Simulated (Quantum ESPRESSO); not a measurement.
# Tuning the work function of W(110), part 3 of 10

Wanted: work-function changes of W(110) along a row of adsorbates.

Quantum ESPRESSO 7.5; plane-wave DFT, PBE, GBRV ultrasoft pseudopotentials.

So far. Step 4 (Self-consistent run, clean face): Inside the slab this potential holds the local part of the pseudopotentials, which can be repulsive at the nuclei; only its value in the vacuum has a meaning of its own. Step 5 (Projections on atomic orbitals, clean face): The atomic orbitals miss 0.1 % of the occupied states; for empty states the projections can miss much more.

## 6. Relaxation with pw.x, Li overlayer

System of this step: W(110), 5 layers, one monolayer of Li on top sites. The cell holds 6 atoms: 5 W and 1 Li. Cell: a = 2.737 Å, b = 2.737 Å, c = 27.938 Å, α = 90.0°, β = 90.0°, γ = 70.5°. It derives from W. Vacuum lies along c.

Li.relax.in

```
&control
  prefix = 'Li.relax'
  outdir = './out'
  pseudo_dir = './pseudo'
  nstep = 40
  forc_conv_thr = 0.001
  calculation = 'relax'
/
&system
  ibrav = 0
  nat = 6
  ntyp = 2
  ecutwfc = 40
  ecutrho = 200
  occupations = 'smearing'
  smearing = 'mv'
  degauss = 0.02
/
&electrons
  conv_thr = 1e-07
  mixing_beta = 0.4
  electron_maxstep = 120
  mixing_mode = 'local-TF'
/
&ions
/
ATOMIC_SPECIES
  W   183.8400  w_pbe_v1.2.uspp.F.UPF
  Li  6.9400  li_pbe_v1.4.uspp.F.UPF
CELL_PARAMETERS angstrom
  2.23445742854949 -1.58000000000000 0.00000000000000
  2.23445742854949 1.58000000000000 0.00000000000000
  0.00000000000000 0.00000000000000 27.93782971419796
ATOMIC_POSITIONS crystal
  W   0.000000000000 0.000000000000 0.297088216404 0 0 0
  W   0.500000000000 0.500000000000 0.377067851595 0 0 0
  W   0.000000000000 0.000000000000 0.457047486785 0 0 0
  W   0.500000000000 0.500000000000 0.537027121975
  W   0.000000000000 0.000000000000 0.617006757165
  Li  0.000000000000 0.000000000000 0.720808664102
K_POINTS automatic
  10 10 1 0 0 0
```

Launch:

```sh
> OMP_NUM_THREADS=1 mpirun -n 4 pw.x -nk 4 -in Li.relax.in > Li.relax.out
```

Output:

```text
[banner, memory and clock lines left out]
Program PWSCF v.7.5 starts
[...]
Message from routine setup:
[...]
number of electrons       =        73.00
     number of Kohn-Sham states=           44
     kinetic-energy cutoff     =      40.0000  Ry
     charge density cutoff     =     200.0000  Ry
[...]
number of k points=    31  Marzari-Vanderbilt smearing, width (Ry)=  0.0200
[...]
Dense  grid:    63671 G-vectors     FFT dimensions: (  24,  24, 240)
[...]
negative rho (up, down):  3.231E-01 0.000E+00
     Starting wfcs are   70 randomized atomic wfcs
[...]
negative rho (up, down):  4.764E-01 0.000E+00
[...]
estimated scf accuracy    <    1764.74840870 Ry
[...]
negative rho (up, down):  7.224E-01 0.000E+00
[...]
estimated scf accuracy    <     826.52338700 Ry
[...]
negative rho (up, down):  6.743E-01 0.000E+00
[...]
estimated scf accuracy    <      39.12167944 Ry
[...]
negative rho (up, down):  5.753E-01 0.000E+00
[...]
estimated scf accuracy    <       1.63146575 Ry
[...]
negative rho (up, down):  5.500E-01 0.000E+00
[...]
estimated scf accuracy    <       1.47268154 Ry
[...]
negative rho (up, down):  3.934E-01 0.000E+00
[...]
estimated scf accuracy    <       0.71064505 Ry
[...]
negative rho (up, down):  3.793E-01 0.000E+00
[...]
estimated scf accuracy    <       0.67109539 Ry
[...]
negative rho (up, down):  3.798E-01 0.000E+00
[...]
estimated scf accuracy    <       0.13845869 Ry
[...]
negative rho (up, down):  3.793E-01 0.000E+00
[...]
estimated scf accuracy    <       0.13159782 Ry
[...]
negative rho (up, down):  3.519E-01 0.000E+00
[...]
estimated scf accuracy    <       0.14898053 Ry
[...]
negative rho (up, down):  3.393E-01 0.000E+00
[...]
estimated scf accuracy    <       0.08865341 Ry
[...]
negative rho (up, down):  3.439E-01 0.000E+00
[...]
estimated scf accuracy    <       3.32339775 Ry
[...]
negative rho (up, down):  3.452E-01 0.000E+00
[...]
estimated scf accuracy    <       2.43478964 Ry
[...]
negative rho (up, down):  3.380E-01 0.000E+00
[...]
estimated scf accuracy    <       0.89186444 Ry
[...]
negative rho (up, down):  3.461E-01 0.000E+00
[...]
estimated scf accuracy    <       0.65897827 Ry
[...]
negative rho (up, down):  3.416E-01 0.000E+00
[...]
estimated scf accuracy    <       0.26642011 Ry
[...]
negative rho (up, down):  3.384E-01 0.000E+00
[...]
estimated scf accuracy    <       0.01034588 Ry
[...]
negative rho (up, down):  3.385E-01 0.000E+00
[...]
estimated scf accuracy    <       0.00606306 Ry
[...]
negative rho (up, down):  3.376E-01 0.000E+00
[...]
estimated scf accuracy    <       0.00599763 Ry
[...]
negative rho (up, down):  3.397E-01 0.000E+00
[...]
estimated scf accuracy    <       0.00388222 Ry
[...]
negative rho (up, down):  3.374E-01 0.000E+00
[...]
estimated scf accuracy    <       0.00126577 Ry
[...]
negative rho (up, down):  3.359E-01 0.000E+00
[...]
estimated scf accuracy    <       0.00451069 Ry
[...]
negative rho (up, down):  3.343E-01 0.000E+00
[...]
estimated scf accuracy    <       0.00022598 Ry
[...]
negative rho (up, down):  3.338E-01 0.000E+00
[...]
estimated scf accuracy    <       0.00013133 Ry
[...]
negative rho (up, down):  3.336E-01 0.000E+00
[...]
estimated scf accuracy    <       0.00001391 Ry
[...]
negative rho (up, down):  3.335E-01 0.000E+00
[...]
estimated scf accuracy    <       0.00000794 Ry
[...]
negative rho (up, down):  3.333E-01 0.000E+00
[...]
estimated scf accuracy    <       0.00000110 Ry
[...]
negative rho (up, down):  3.333E-01 0.000E+00
[...]
estimated scf accuracy    <       0.00000092 Ry
[...]
negative rho (up, down):  3.333E-01 0.000E+00
[...]
estimated scf accuracy    <       0.00000021 Ry
[...]
negative rho (up, down):  3.333E-01 0.000E+00
[...]
estimated scf accuracy    <       0.00000027 Ry
[...]
negative rho (up, down):  3.333E-01 0.000E+00
[...]
the Fermi energy is     7.0947 ev
!    total energy              =    -809.95097026 Ry
     estimated scf accuracy    <          4.7E-09 Ry
     smearing contrib. (-TS)   =      -0.00153443 Ry
     internal energy E=F+TS    =    -809.94943583 Ry
[...]
one-electron contribution =   -7819.88457996 Ry
     hartree contribution      =    3911.92078555 Ry
     xc contribution           =    -209.40246540 Ry
     ewald contribution        =    3307.41682399 Ry
     convergence has been achieved in  31 iterations
     negative rho (up, down):  3.333E-01 0.000E+00
[...]
Total force =     0.021787     Total SCF correction =     0.000155
[...]
negative rho (up, down):  3.334E-01 0.000E+00
[...]
negative rho (up, down):  3.334E-01 0.000E+00
[...]
estimated scf accuracy    <       0.00470261 Ry
[...]
negative rho (up, down):  3.334E-01 0.000E+00
[...]
estimated scf accuracy    <       0.00054640 Ry
[...]
negative rho (up, down):  3.333E-01 0.000E+00
[...]
estimated scf accuracy    <       0.00002638 Ry
[...]
negative rho (up, down):  3.333E-01 0.000E+00
[...]
estimated scf accuracy    <       0.00000338 Ry
[...]
negative rho (up, down):  3.333E-01 0.000E+00
[...]
estimated scf accuracy    <       0.00000147 Ry
[...]
negative rho (up, down):  3.334E-01 0.000E+00
[...]
estimated scf accuracy    <       0.00000057 Ry
[...]
negative rho (up, down):  3.334E-01 0.000E+00
[...]
estimated scf accuracy    <       0.00000015 Ry
[...]
negative rho (up, down):  3.334E-01 0.000E+00
[...]
the Fermi energy is     7.0929 ev
!    total energy              =    -809.95140912 Ry
     estimated scf accuracy    <       0.00000009 Ry
     smearing contrib. (-TS)   =      -0.00154816 Ry
     internal energy E=F+TS    =    -809.94986096 Ry
[...]
one-electron contribution =   -7813.89891478 Ry
     hartree contribution      =    3908.94049323 Ry
     xc contribution           =    -209.40075014 Ry
     ewald contribution        =    3304.40931073 Ry
     convergence has been achieved in   8 iterations
     negative rho (up, down):  3.334E-01 0.000E+00
[...]
Total force =     0.018788     Total SCF correction =     0.000700
[...]
WARNING: bfgs curvature condition failed, Theta= 0.941
[...]
negative rho (up, down):  3.326E-01 0.000E+00
[...]
negative rho (up, down):  3.326E-01 0.000E+00
[...]
estimated scf accuracy    <       0.00713384 Ry
[...]
negative rho (up, down):  3.325E-01 0.000E+00
[...]
estimated scf accuracy    <       0.00081774 Ry
[...]
negative rho (up, down):  3.325E-01 0.000E+00
[...]
estimated scf accuracy    <       0.00004379 Ry
[...]
negative rho (up, down):  3.325E-01 0.000E+00
[...]
estimated scf accuracy    <       0.00000518 Ry
[...]
negative rho (up, down):  3.325E-01 0.000E+00
[...]
estimated scf accuracy    <       0.00000159 Ry
[...]
negative rho (up, down):  3.325E-01 0.000E+00
[...]
estimated scf accuracy    <       0.00000061 Ry
[...]
negative rho (up, down):  3.325E-01 0.000E+00
[...]
estimated scf accuracy    <       0.00000019 Ry
[...]
negative rho (up, down):  3.325E-01 0.000E+00
[...]
estimated scf accuracy    <       0.00000014 Ry
[...]
negative rho (up, down):  3.325E-01 0.000E+00
[...]
estimated scf accuracy    <       0.00000002 Ry
[...]
negative rho (up, down):  3.325E-01 0.000E+00
[...]
estimated scf accuracy    <       0.00000012 Ry
[...]
negative rho (up, down):  3.326E-01 0.000E+00
[...]
estimated scf accuracy    <       0.00000002 Ry
[...]
negative rho (up, down):  3.326E-01 0.000E+00
[...]
the Fermi energy is     7.0956 ev
!    total energy              =    -809.95188497 Ry
     estimated scf accuracy    <          3.9E-09 Ry
     smearing contrib. (-TS)   =      -0.00157127 Ry
     internal energy E=F+TS    =    -809.95031370 Ry
[...]
one-electron contribution =   -7805.98276875 Ry
     hartree contribution      =    3904.97693477 Ry
     xc contribution           =    -209.39773077 Ry
     ewald contribution        =    3300.45325105 Ry
     convergence has been achieved in  12 iterations
     negative rho (up, down):  3.326E-01 0.000E+00
[...]
Total force =     0.016188     Total SCF correction =     0.000411
[...]
negative rho (up, down):  3.297E-01 0.000E+00
[...]
negative rho (up, down):  3.296E-01 0.000E+00
[...]
estimated scf accuracy    <       0.01743088 Ry
[...]
negative rho (up, down):  3.296E-01 0.000E+00
[...]
estimated scf accuracy    <       0.00170529 Ry
[...]
negative rho (up, down):  3.295E-01 0.000E+00
[...]
estimated scf accuracy    <       0.00009563 Ry
[...]
negative rho (up, down):  3.295E-01 0.000E+00
[...]
estimated scf accuracy    <       0.00001300 Ry
[...]
negative rho (up, down):  3.295E-01 0.000E+00
[...]
estimated scf accuracy    <       0.00001055 Ry
[...]
negative rho (up, down):  3.295E-01 0.000E+00
[...]
estimated scf accuracy    <       0.00000297 Ry
[...]
negative rho (up, down):  3.295E-01 0.000E+00
[...]
estimated scf accuracy    <       0.00000086 Ry
[...]
negative rho (up, down):  3.296E-01 0.000E+00
[...]
estimated scf accuracy    <       0.00000067 Ry
[...]
negative rho (up, down):  3.296E-01 0.000E+00
[...]
estimated scf accuracy    <       0.00000005 Ry
[...]
negative rho (up, down):  3.296E-01 0.000E+00
[...]
estimated scf accuracy    <       0.00000003 Ry
[...]
negative rho (up, down):  3.296E-01 0.000E+00
[...]
estimated scf accuracy    <       0.00000004 Ry
[...]
negative rho (up, down):  3.296E-01 0.000E+00
[...]
estimated scf accuracy    <          6.5E-09 Ry
[...]
negative rho (up, down):  3.296E-01 0.000E+00
[...]
the Fermi energy is     7.0966 ev
!    total energy              =    -809.95249206 Ry
     estimated scf accuracy    <          1.9E-09 Ry
     smearing contrib. (-TS)   =      -0.00161076 Ry
     internal energy E=F+TS    =    -809.95088130 Ry
[...]
one-electron contribution =   -7793.45554963 Ry
     hartree contribution      =    3898.71817814 Ry
     xc contribution           =    -209.39262870 Ry
     ewald contribution        =    3294.17911889 Ry
     convergence has been achieved in  13 iterations
     negative rho (up, down):  3.296E-01 0.000E+00
[...]
Total force =     0.013101     Total SCF correction =     0.000137
[...]
negative rho (up, down):  3.254E-01 0.000E+00
[...]
the Fermi energy is     7.1009 ev
!    total energy              =    -809.95372974 Ry
     estimated scf accuracy    <          4.7E-10 Ry
     smearing contrib. (-TS)   =      -0.00174759 Ry
     internal energy E=F+TS    =    -809.95198215 Ry
[...]
one-electron contribution =   -7766.80591302 Ry
     hartree contribution      =    3885.41379004 Ry
     xc contribution           =    -209.37917354 Ry
     ewald contribution        =    3280.81931438 Ry
     convergence has been achieved in  13 iterations
     negative rho (up, down):  3.264E-01 0.000E+00
[...]
Total force =     0.007081     Total SCF correction =     0.000108
[...]
negative rho (up, down):  3.268E-01 0.000E+00
[...]
negative rho (up, down):  3.268E-01 0.000E+00
[...]
estimated scf accuracy    <       0.00939473 Ry
[...]
negative rho (up, down):  3.267E-01 0.000E+00
[...]
estimated scf accuracy    <       0.00253315 Ry
[...]
negative rho (up, down):  3.267E-01 0.000E+00
[...]
estimated scf accuracy    <       0.00011581 Ry
[...]
negative rho (up, down):  3.266E-01 0.000E+00
[...]
estimated scf accuracy    <       0.00001949 Ry
[...]
negative rho (up, down):  3.266E-01 0.000E+00
[...]
estimated scf accuracy    <       0.00000722 Ry
[...]
negative rho (up, down):  3.267E-01 0.000E+00
[...]
estimated scf accuracy    <       0.00000530 Ry
[...]
negative rho (up, down):  3.267E-01 0.000E+00
[...]
estimated scf accuracy    <       0.00000129 Ry
[...]
negative rho (up, down):  3.268E-01 0.000E+00
[...]
estimated scf accuracy    <       0.00000069 Ry
[...]
negative rho (up, down):  3.268E-01 0.000E+00
[...]
estimated scf accuracy    <       0.00000014 Ry
[...]
negative rho (up, down):  3.269E-01 0.000E+00
[...]
estimated scf accuracy    <       0.00000003 Ry
[...]
negative rho (up, down):  3.269E-01 0.000E+00
[...]
estimated scf accuracy    <          9.2E-09 Ry
[...]
negative rho (up, down):  3.269E-01 0.000E+00
[...]
estimated scf accuracy    <          2.8E-09 Ry
[...]
negative rho (up, down):  3.269E-01 0.000E+00
[...]
```

Elapsed: 16 min, on 4 MPI ranks of Arm Neoverse V1, shared host; peak memory 0.86 GiB.

The steps of the relaxation:

```
step  energy less that of the first step (eV)  largest force (eV/Å)
   1                                   0.0000                0.4172
   2                                  -0.0060                0.3015
   3                                  -0.0124                0.2703
   4                                  -0.0207                0.2401
   5                                  -0.0290                0.1911
   6                                  -0.0341                0.1581
   7                                  -0.0347                0.1278
   8                                  -0.0355                0.0835
   9                                  -0.0365                0.1108
  10                                  -0.0375                0.1516
  11                                  -0.0387                0.1706
  12                                  -0.0400                0.1658
  13                                  -0.0412                0.0988
  14                                  -0.0415                0.0237
```

The atoms that moved most (Å):

```
atom     dx     dy      dz  length
 Li6  0.000  0.000  -0.184   0.184
  W4  0.000  0.000   0.035   0.035
  W5  0.000  0.000   0.030   0.030
```

Final coordinates:

```xyz
6
Lattice="2.2345 -1.5800 0.0000 2.2345 1.5800 0.0000 0.0000 0.0000 27.9378" Properties=species:S:1:pos:R:3
W     0.0000    0.0000    8.3000
W     2.2345    0.0000   10.5345
W     0.0000    0.0000   12.7689
W     2.2345    0.0000   15.0379
W     0.0000    0.0000   17.2673
Li    0.0000    0.0000   19.9539
```

The relaxation lowers the energy by 7 meV an atom. On the free atoms the largest force ends at 0.024 eV/Å.

This step gave:

* free energy: -11019.9858 eV
* Fermi energy: 7.106 eV

(Continued in part 4 of 10.)

[Logs are printed without paths, hosts, clocks, repeated set-up lines and the standing remarks that a program may print on its own settings, such as how far it seeks lower states.]

[Hosts, paths, dates, database ids (printed as entryN), source tags and the programs' standing remarks are cut or masked in the printed files.]

[Maps of the electrostatic potential energy from the unnamed code leave out the sawtooth potential of an applied field or a dipole correction, so their vacuum need not be flat; planar profiles and work functions include it.]
